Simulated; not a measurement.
**BAs monolayer: modes against biaxial strain in the plane of the sheet**

Wanted: the shifts of the zone-centre modes of BAs monolayer with strain.

Program: an electronic-structure code. Level of theory: DFT PBE, scalar-relativistic, plane waves, PAW; PAW set soft_1. Results are calculated unless marked as measured.

### 1. The starting structure

The cell holds 2 atoms: 1 B and 1 As. Cell: a = 3.390 Å, b = 3.390 Å, c = 23.800 Å, α = 90.0°, β = 90.0°, γ = 120.0°. Vacuum lies along c. The height across the vacuum is the one that the program set for its solve, not the one typed.

### 2. Relaxation

The cell and atoms are relaxed, since residual forces and stress would shift the frequencies. The program lengthens the typed cell of 20.0 Å along the normal to 23.8 Å, as its cut-off of the electrostatics needs, and moves no atom.

Contents of input.yaml:

```yaml
crystal:
  lattice:
    - [3.39, 0.0, 0.0]
    - [-1.695, 2.93583, 0.0]
    - [0.0, 0.0, 20.0]
  atoms:
    - { symbol: B, position: [0.333333, 0.666667, 0.5] }
    - { symbol: As, position: [0.666667, 0.333333, 0.5] }
  periodic: [true, true, false]
kpoints:
  mp_grid: { grid: [9, 9, 1] }
hamiltonian:
  xc: pbe
  pseudopotentials: { kind: paw, paw: { folder: soft_1 } }
scf:
  occupations: { method: gaussian, width: 0.02 }
output:
  forces: true
  stress: true
  eigenvalues: true
  write_density: true
  write_potential: true
  elf: true
  volumetric_format: npy
relax:
  adjacent_minimum: "off"
  f_tol: 0.005
  max_steps: 80
  cell: { stress_2d_tol: 0.02 }
```

On the command line:

```sh
> dft run input.yaml --threads 4 --pin off --max-ram 16384MiB --backend cpu --events-out ev --progress --plain --runs-dir out
```

Numbers of over 12 decimals in the logs are rounded to 6 here.

Log:

```text
Warning: crystal.periodic: the lattice vector that does not repeat stood 0.000° off the slab's normal, 20.000 Å along it as the deck builds it. The run solves the slab on a vector along the normal, 23.800 Å long, with every atom where it was (on the deck's vector they left 20.00 Å outside them, and the widest stretch free of ions among them is 0.00 Å). A fractional position that the run reports is one of the run's ce [...]
Warning: the atoms were moved onto the symmetric positions of the space group found under crystal.symmetry.tolerance 1.0e-5 (fractional; no operation is sought that the atoms, as they stand in a round, miss by more than twice it, and no atom is moved by as much as it), and the run uses the moved positions. Before a round's move an operation carried an atom to 3.39e-6 Å from where it should land, the largest such dist [...]
crystal.periodic: the lattice vector that does not repeat stood 0.000° off the slab's normal, 20.000 Å along it as the deck builds it. The run solves the slab on a vector along the normal, 23.800 Å long, with every atom where it was (on the deck's vector they left 20.00 Å outside them, and the widest stretch free of ions among them is 0.00 Å). A fractional position that the run reports is one of the run's cell, which [...]
Engine: dft, aarch64-unknown-linux-gnu
Pseudopotentials: kind: paw
Pseudopotential: B, paw, valence charge 3, recommended cutoff 420 eV (normal), soft_1/B.paw
Pseudopotential: As, paw, valence charge 15, recommended cutoff 420 eV (normal), soft_1/As.paw
Functional definition: PBE
  parameter kappa = 0.804
  parameter beta = 0.066725
  exchange = pbe_x(kappa = kappa, mu = beta*pi^2/3)
  correlation = pbe_c(beta = beta)
Crystal: 2 atoms, lattice volume = 236.869 Å³
Basis set: ecut = 420 eV, 4663 PW (Γ), exchange–correlation on 48×48×320 points (8 copies of the dense FFT grid, shifted against one another)
Bands: 13, of which v1, the nominal top of the filled ones, is band 9 counted from 1 (8 counted from 0)
Symmetry: 12 space group operations
Space group: P-6m2 (ITA 187), of the structure as read, at distance tolerance 6.2e-5 Å
k-points: 12 of 81 (time reversal used)
Non-local potential: B, projectors of the file, l = 0: 2, l = 1: 2, l = 2: 1
Non-local potential: As, projectors of the file, l = 0: 2, l = 1: 2, l = 2: 3, l = 3: 1
PAW form: soft (Blöchl's): semilocal exchange-correlation on the pseudo side does not see the compensation charge
PAW one-centre angular grid: B, 110 points (default); XC on 64 Gauss nodes
PAW one-centre angular grid: As, 590 points (default); XC on 64 Gauss nodes
Initial density: superposition of atomic densities (neutral atoms: chi_scale 0, normalization atom)
Initial wavefunctions: pseudopotential atomic-orbital guess
Functional: x = pbe(κ = 0.804, μ = 0.219515), c = pbe(β = 0.066725)
SCF iter   1: F=—  HF=-5011.979485 eV  |F-HF|=—  |Δ(HF+E_count)|=         —  Δρ=2.62e-2  dr2=2.31e0  ethr=3.10e-3  ⟨swp⟩=9.6  Hψ=1274  notcnv=0
preconditioner: auto → none  [insulator: Δε(μ)=0.163 eV  Ē_g=11.514 eV  σ=0.020 eV  W_gap=1.00  n_scr=12 (ndim 8)  ℏωp=6.8 eV  f_vac=0.792  D(μ)=0.00/eV (n_scr^D=0)  ε∞_Penn≈1.4]
SCF iter   2: F=—  HF=-5011.458725 eV  |F-HF|=—  |Δ(HF+E_count)|=   5.21e-1  Δρ=1.28e-2  dr2=4.43e-1  ethr=3.10e-3  ⟨swp⟩=4.2  Hψ=433  notcnv=0
SCF iter   3: F=—  HF=-5011.353654 eV  |F-HF|=—  |Δ(HF+E_count)|=   1.05e-1  Δρ=5.09e-3  dr2=3.75e-2  ethr=2.46e-3  ⟨swp⟩=2.8  Hψ=305  notcnv=0
SCF iter   4: F=—  HF=-5011.348234 eV  |F-HF|=—  |Δ(HF+E_count)|=   5.42e-3  Δρ=1.17e-3  dr2=2.16e-3  ethr=2.08e-4  ⟨swp⟩=3.8  Hψ=355  notcnv=0
SCF iter   5: F=—  HF=-5011.348056 eV  |F-HF|=—  |Δ(HF+E_count)|=   1.78e-4  Δρ=2.01e-4  dr2=6.06e-5  ethr=1.20e-5  ⟨swp⟩=3.2  Hψ=364  notcnv=0
SCF iter   6: F=—  HF=-5011.348059 eV  |F-HF|=—  |Δ(HF+E_count)|=   2.77e-6  Δρ=3.09e-5  dr2=1.11e-6  ethr=3.36e-7  ⟨swp⟩=2.9  Hψ=235  notcnv=0
iter 7 did not close the SCF: its close was put off until two iterations running show no level that it waits for move by more than its bar (scf_convergence_deferred on its scf_iter line)
SCF iter   7: F=-5011.348060 eV  HF=-5011.348060 eV  |F-HF|=5.40e-8  |Δ(HF+E_count)|=   1.33e-6  Δρ=5.92e-6  dr2=9.35e-8  ethr=5.56e-10  ⟨swp⟩=17.7  Hψ=1835  notcnv=0
SCF iter   8: F=-5011.348060 eV  HF=-5011.348060 eV  |F-HF|=2.69e-10  |Δ(HF+E_count)|=   4.86e-9  Δρ=2.89e-7  dr2=1.50e-10  ethr=5.20e-10  ⟨swp⟩=8.6  Hψ=1054  notcnv=0
SCF 1 converged in 8 iterations: F = -5011.348060 eV  dr2 = 1.50e-10
  greatest PAW one-centre occupation: 0.999 electrons in one spin orbital (limit 2), on the As atom at site 1 (counted from 0), in its partial waves of l = 2
relax step   1: F+E_penalty+E_count = -5011.34806023 eV  Δ(F+E_penalty+E_count) = +0.000e0 eV  max|allowed force component| = 1.839e-16 eV/Å  Δτ_max = 0.0000 Å  P = -0.260 N/m  Ω = 236.869 Å³  fix = [c, alpha, beta]  reactions: c -0.000 N/m  (8 SCF iters, dr2 threshold 1.00e-7 eV, accepted)
Crystal: 2 atoms, lattice volume = 236.437 Å³
Basis set: ecut = 420 eV, 4651 PW (Γ), exchange–correlation on 48×48×320 points (8 copies of the dense FFT grid, shifted against one another)
Initial density: handed on by an earlier stage of this run
Initial wavefunctions: those handed on with the density
iter 1 solved again at ethr=4.54e-7 eV; its pass at ethr=3.10e-3 eV (dr2=8.17e-5 eV) is discarded
SCF iter   1: F=—  HF=-5011.348328 eV  |F-HF|=—  |Δ(HF+E_count)|=         —  Δρ=1.40e-4  dr2=8.08e-5  ethr=4.54e-7  ⟨swp⟩=2.6  Hψ=1129  notcnv=0
preconditioner: auto → none  [insulator: Δε(μ)=0.750 eV  Ē_g=10.963 eV  σ=0.020 eV  W_gap=1.00  n_scr=12 (ndim 8)  ℏωp=6.8 eV  f_vac=0.806  D(μ)=0.00/eV (n_scr^D=0)  ε∞_Penn≈1.4]
SCF iter   2: F=—  HF=-5011.348299 eV  |F-HF|=—  |Δ(HF+E_count)|=   2.85e-5  Δρ=5.20e-5  dr2=8.54e-6  ethr=4.49e-7  ⟨swp⟩=2.2  Hψ=203  notcnv=0
SCF iter   3: F=—  HF=-5011.348297 eV  |F-HF|=—  |Δ(HF+E_count)|=   2.20e-6  Δρ=1.55e-5  dr2=5.39e-7  ethr=4.75e-8  ⟨swp⟩=2.9  Hψ=218  notcnv=0
SCF iter   4: F=-5011.348297 eV  HF=-5011.348297 eV  |F-HF|=4.89e-9  |Δ(HF+E_count)|=   7.91e-8  Δρ=4.69e-6  dr2=3.87e-8  ethr=9.37e-10  ⟨swp⟩=15.4  Hψ=1416  notcnv=0
SCF 2 converged in 4 iterations: F = -5011.348297 eV  dr2 = 3.87e-8
  Residual-converged pass: ⟨swp⟩=1.0  Hψ=204  notcnv=0  max |occ|·‖R‖ = 6.9e-9 eV (tolerance 1.0e-8 eV)  dr2=3.87e-8  dr2_onsite=8.41e-9  max |Δocc| = 7.2e-165
relax step   2: F+E_penalty+E_count = -5011.34829699 eV  Δ(F+E_penalty+E_count) = -2.368e-4 eV  max|allowed force component| = 3.308e-16 eV/Å  Δτ_max = 0.0000 Å  P = -0.115 N/m  Ω = 236.437 Å³  energy of the carried Pulay correction = +2.458e-5 eV  fix = [c, alpha, beta]  reactions: c -0.000 N/m  (4 SCF iters, dr2 threshold 1.69e-7 eV, accepted)
Crystal: 2 atoms, lattice volume = 236.096 Å³
iter 1 solved again at ethr=2.83e-7 eV; its pass at ethr=3.10e-3 eV (dr2=5.10e-5 eV) is discarded
SCF iter   1: F=—  HF=-5011.348395 eV  |F-HF|=—  |Δ(HF+E_count)|=         —  Δρ=1.12e-4  dr2=5.09e-5  ethr=2.83e-7  ⟨swp⟩=2.6  Hψ=1129  notcnv=0
preconditioner: auto → none  [insulator: Δε(μ)=0.750 eV  Ē_g=10.971 eV  σ=0.020 eV  W_gap=1.00  n_scr=12 (ndim 8)  ℏωp=6.8 eV  f_vac=0.806  D(μ)=0.00/eV (n_scr^D=0)  ε∞_Penn≈1.4]
SCF iter   2: F=—  HF=-5011.348376 eV  |F-HF|=—  |Δ(HF+E_count)|=   1.84e-5  Δρ=4.18e-5  dr2=5.34e-6  ethr=2.83e-7  ⟨swp⟩=2.3  Hψ=204  notcnv=0
SCF iter   3: F=—  HF=-5011.348368 eV  |F-HF|=—  |Δ(HF+E_count)|=   8.23e-6  Δρ=1.32e-5  dr2=3.67e-7  ethr=2.97e-8  ⟨swp⟩=3.0  Hψ=221  notcnv=0
SCF iter   4: F=-5011.348368 eV  HF=-5011.348368 eV  |F-HF|=4.98e-9  |Δ(HF+E_count)|=   3.25e-8  Δρ=4.01e-6  dr2=2.80e-8  ethr=1.83e-10  ⟨swp⟩=15.0  Hψ=1373  notcnv=0
SCF 3 converged in 4 iterations: F = -5011.348368 eV  dr2 = 2.80e-8
relax step   3: F+E_penalty+E_count = -5011.34836784 eV  Δ(F+E_penalty+E_count) = -7.085e-5 eV  max|allowed force component| = 2.567e-16 eV/Å  Δτ_max = 0.0000 Å  P = +0.001 N/m  Ω = 236.096 Å³  energy of the carried Pulay correction = +4.406e-5 eV  fix = [c, alpha, beta]  reactions: c +0.000 N/m  (4 SCF iters, dr2 threshold 3.30e-8 eV, accepted)
Initial wavefunctions: pseudopotential atomic-orbital guess (no wavefunctions were taken with the density)
iter 1 solved again at ethr=1.37e-7 eV; its pass at ethr=3.10e-3 eV (dr2=2.46e-5 eV) is discarded
SCF iter   1: F=—  HF=-5011.348339 eV  |F-HF|=—  |Δ(HF+E_count)|=         —  Δρ=4.58e-6  dr2=2.96e-8  ethr=1.37e-7  ⟨swp⟩=5.8  Hψ=1895  notcnv=0
preconditioner: auto → none  [insulator: Δε(μ)=0.755 eV  Ē_g=10.968 eV  σ=0.020 eV  W_gap=1.00  n_scr=12 (ndim 8)  ℏωp=6.8 eV  f_vac=0.806  D(μ)=0.00/eV (n_scr^D=0)  ε∞_Penn≈1.4]
SCF iter   2: F=—  HF=-5011.348326 eV  |F-HF|=—  |Δ(HF+E_count)|=   1.31e-5  Δρ=2.39e-6  dr2=8.39e-9  ethr=1.65e-10  ⟨swp⟩=4.2  Hψ=403  notcnv=0
SCF iter   3: F=—  HF=-5011.348326 eV  |F-HF|=—  |Δ(HF+E_count)|=   3.54e-9  Δρ=1.05e-6  dr2=2.01e-9  ethr=4.66e-11  ⟨swp⟩=2.2  Hψ=200  notcnv=0
SCF iter   4: F=—  HF=-5011.348326 eV  |F-HF|=—  |Δ(HF+E_count)|=  7.28e-10  Δρ=1.57e-7  dr2=3.85e-11  ethr=1.12e-11  ⟨swp⟩=2.8  Hψ=227  notcnv=0
SCF iter   5: F=-5011.348326 eV  HF=-5011.348326 eV  |F-HF|=6.37e-12  |Δ(HF+E_count)|=  8.19e-12  Δρ=5.07e-8  dr2=3.05e-12  ethr=1.00e-12  ⟨swp⟩=8.7  Hψ=1059  notcnv=0
SCF 4 converged in 5 iterations: F = -5011.348326 eV  dr2 = 3.05e-12
relax step   4: F+E_penalty+E_count = -5011.34832619 eV  Δ(F+E_penalty+E_count) = +4.165e-5 eV  max|allowed force component| = 2.567e-16 eV/Å  Δτ_max = 0.0000 Å  P = -0.000 N/m  Ω = 236.096 Å³  fix = [c, alpha, beta]  reactions: c -0.000 N/m  stress off target by 2.12e-4 N/m on what of the cell is left free  SCF on the basis re-selected at this cell (its energy is not comparable with the rows above)  (5 SCF iters)
basis re-selected at this cell: Δ(F+E_penalty+E_count) = +4.165e-5 eV, ΔP = -0.001 N/m vs the last step (what re-selecting the basis moved, of the pressure what is left beyond the Pulay correction that the steps carried, after the strain that the cell walked since its last selection, with what the two solves' SCF thresholds leave and, on support functions, any second-order correction that the steps lacked; it is no m [...]
SCF converged after 5 iterations
Free energy (F): -5011.348326 eV
Harris-Foulkes:  -5011.348326 eV  (|F-HF|=6.37e-12)
Internal energy: -5011.348326 eV  (E = F + TS)
E sigma→0 (E₀):  -5011.348326 eV
Fermi energy:    -4.530858 eV
--- Per-component energies (eV) ---
  E_band       = -491.883515
  E_kinetic    = 144.127967
  E_local      = -17926.405050  (includes V_loc(G=0)·N_el)
  E_nonlocal   = -384.087625
  E_hartree    = 8950.260626
  E_xc         = -101.646212
  E_vxc        = -110.235849  (∫ρ·V_xc dr)
  E_paw        = -2092.202769  (= ΣΔE_a)
  E_vpaw       = -115.804137  (= ΣTr[D̂ρ^β])
  E_aug_tail   = 0.000001  (compensation charges beyond the density's cutoff)
  E_ewald      = 6398.604736
  E_smearing   = -0.000000  (= −TS)
  E_closure    = 0.000000  (closes the sum)
  Σ components = -5011.348326   (vs F -5011.348326, Δ=0.00e0)
--- Forces (eV/Å), atoms counted from 1 ---
  atom   1  B     -0.00000000    -0.00000000     0.00000000
  atom   2  As    -0.00000000    -0.00000000     0.00000000
  max |Σ_I F_I| component: 5.23e-16 eV/Å
--- 2D stress c σ (N/m, compression-positive) ---
       -0.000212      -0.000000       0.000000
        0.000000      -0.000212       0.000000
        0.000000       0.000000       0.000000
  P = ½ c Tr σ = -0.0002 N/m
--- Band table (eV; the first three rows and the last of 12) ---
  k-point 0: bands = [... 5 lower, -18.7266, -8.8248, -6.4434, -6.4434, -1.3031 (-1.3032°), -1.1161 (-1.1162°), -0.2618, -0.0914]
  k-point 1: bands = [... 5 lower, -18.5566, -8.6319, -7.4924, -6.7965, -1.1074 (-1.1075°), -0.9687 (-0.9688°), -0.0538, 0.4668]
  k-point 2: bands = [... 5 lower, -18.0584, -9.4844, -8.0640, -7.5000, -1.5593, -0.4188 (-0.4189°), 0.2050, 0.6517]
  k-point 11: bands = [... 5 lower, -15.8433, -12.7974, -10.8887, -4.9085, -4.1533, 1.5115, 1.6924, 3.5698]
  ° read free of the cell's end (the report's vacuum.weakly_bound_levels)
--- Relaxed structure (3 steps of the walk, 3 accepted, 1 SCFs on fresh bases) ---
  F+E_penalty+E_count = -5011.34832619 eV   max|allowed force component| = 2.567e-16 eV/Å   (the final SCF, on the basis selected at the relaxed cell)
  cell:  # Å, volume = 236.0959 Å³
    - [3.384468, 0.0, 0.0]
    - [-1.692234, 2.931036, 0.0]
    - [0.0, 0.0, 23.8]
  atoms:
    - { symbol: B, position: [0.333333, 0.666667, 0.420168] }
    - { symbol: As, position: [0.666667, 0.333333, 0.420168] }
```

The job ended after 4.1 s (4 threads of Arm Neoverse V2, shared host; peak memory 0.47 GiB; 15 s of CPU time).

Step by step:

```tsv
step	energy less that of the first step (eV)	largest force component (eV/Å)	volume (Å³)
1	0.0000	0.0000	236.87
2	-0.0002	0.0000	236.44
3	-0.0003	0.0000	236.10
4*	-0.0003	0.0000	236.10
```

Relaxation steps marked * repeat the geometry before them on a plane-wave basis chosen anew for their cell, so energy and pressure can jump there.

The run keeps the 12 symmetry operations that it works with, so distortions that break them were not tested.

```tsv
cell as run	before	after	change
a (Å)	3.390	3.384	-0.2 %
b (Å)	3.390	3.384	-0.2 %
```

Final coordinates:

```cif
data_structure
_symmetry_space_group_name_H-M 'P 1'
_symmetry_Int_Tables_number 1
_cell_length_a 3.3845
_cell_length_b 3.3845
_cell_length_c 23.8000
_cell_angle_alpha 90.000
_cell_angle_beta 90.000
_cell_angle_gamma 120.000
_cell_volume 236.10
loop_
_atom_site_label
_atom_site_type_symbol
_atom_site_fract_x
_atom_site_fract_y
_atom_site_fract_z
_atom_site_occupancy
B1 B 0.33333 0.66667 0.42017 1
As2 As 0.66667 0.33333 0.42017 1
```

Numbers from this step:

| Item | Value |
| --- | --- |
| gap on the k-mesh | 0.7552 eV |
| area per atom | 4.96 Å² |

Valence density in the ab plane at fractional z = 0.420, with atoms of B and As within 0.2 Å of it. It is the smooth field of the valence electrons, not physical close to the nuclei.

Values in e/Å³, 14 rows by 14 columns, each cell a mean:
```
 0  0  0  0  0  1  1  1  1  0  0  0  0  0
 0  0  0  0  1  1  1  1  1  0  0  0  0  0
 0  0  0  1  1  1  1  1  1  0  0  0  0  0
 0  0  1  1  1  1  1  1  1  0  0  0  0  0
 1  1  1  1  0  0  1  1  1  1  1  1  0  1
 1  1  1  1  1  1  1  1  1  1  1  1  1  1
 1  1  1  1  1  1  1  1  1  3  6  5  2  1
 1  1  1  1  1  1  1  1  4 15 20 12  4  1
 1  0  0  0  0  1  1  3 14 35 33 14  3  1
 0  0  0  0  0  1  1  7 23 37 22  6  1  1
 0  0  0  0  0  1  2  6 15 15  6  2  1  0
 0  0  0  0  0  1  1  3  5  3  1  1  0  0
 0  0  0  0  0  1  1  1  1  1  1  0  0  0
 0  0  0  0  0  1  1  1  1  1  0  0  0  0
```
Columns run along a (3.4 Å), rows up along b (3.4 Å). Atoms in or near the plane, at fractional coordinates: B at (0.33, 0.67), As at (0.67, 0.33).

Electrostatic potential energy in the ab plane at fractional z = 0.420, with atoms of B and As within 0.2 Å of it. With pseudopotentials it is smooth inside the atoms' cores, unlike the true potential.

Ten even steps from '_' (-47 eV) to '@' (17 eV):
```
************++++++++++************
**********++==----==++************
********++--..__..--++************
******++::________::++************
****++--__________--++****++++++++
++++==..________..==++++==========
==++--__________--++==------------
==++--..____..--++==----==++==----
==++==--::--==++==--==**####**==--
==++++++++++++==--==##@@@@@@##==--
++**********++----**@@@@@@@@**----
************==--==##@@@@@@##==--==
**********++==--++##@@@@##++--==++
**********++==--==**##**==--==++**
**********++==----====----==++****
**********++==----------==++******
************++========++**********
```
Columns run along a (3.4 Å; values clipped at the 3rd and 97th percentile), rows up along b (3.4 Å). Atoms in or near the plane, at fractional coordinates: B at (0.33, 0.67), As at (0.67, 0.33).

ELF in the ab plane at fractional z = 0.420, with atoms of B and As within 0.2 Å of it. It is the smooth field of the valence electrons, not physical close to the nuclei.

Ten even steps from '0' (0.00) to '9' (0.90):
```
00135799999753100
01246899998642100
23456666666543211
45665211256654333
67862000268765445
89961001699865557
99961016999765567
99962269998643468
99965699986311368
99866899862000268
87656787630000367
65445666410001466
43234555310013555
21123455432345543
00013456666665431
00013577888765310
00024689999864200
```
Columns run along a (3.4 Å), rows up along b (3.4 Å). Atoms in or near the plane, at fractional coordinates: B at (0.33, 0.67), As at (0.67, 0.33).

[end of part 1 of 3]

[Logs are printed without paths, hosts, clocks, repeated set-up lines and the standing remarks that a program may print on its own settings, such as how far it seeks lower states.]

[Hosts, paths, dates, database ids (printed as entryN), source tags and the programs' standing remarks are cut or masked in the printed files.]
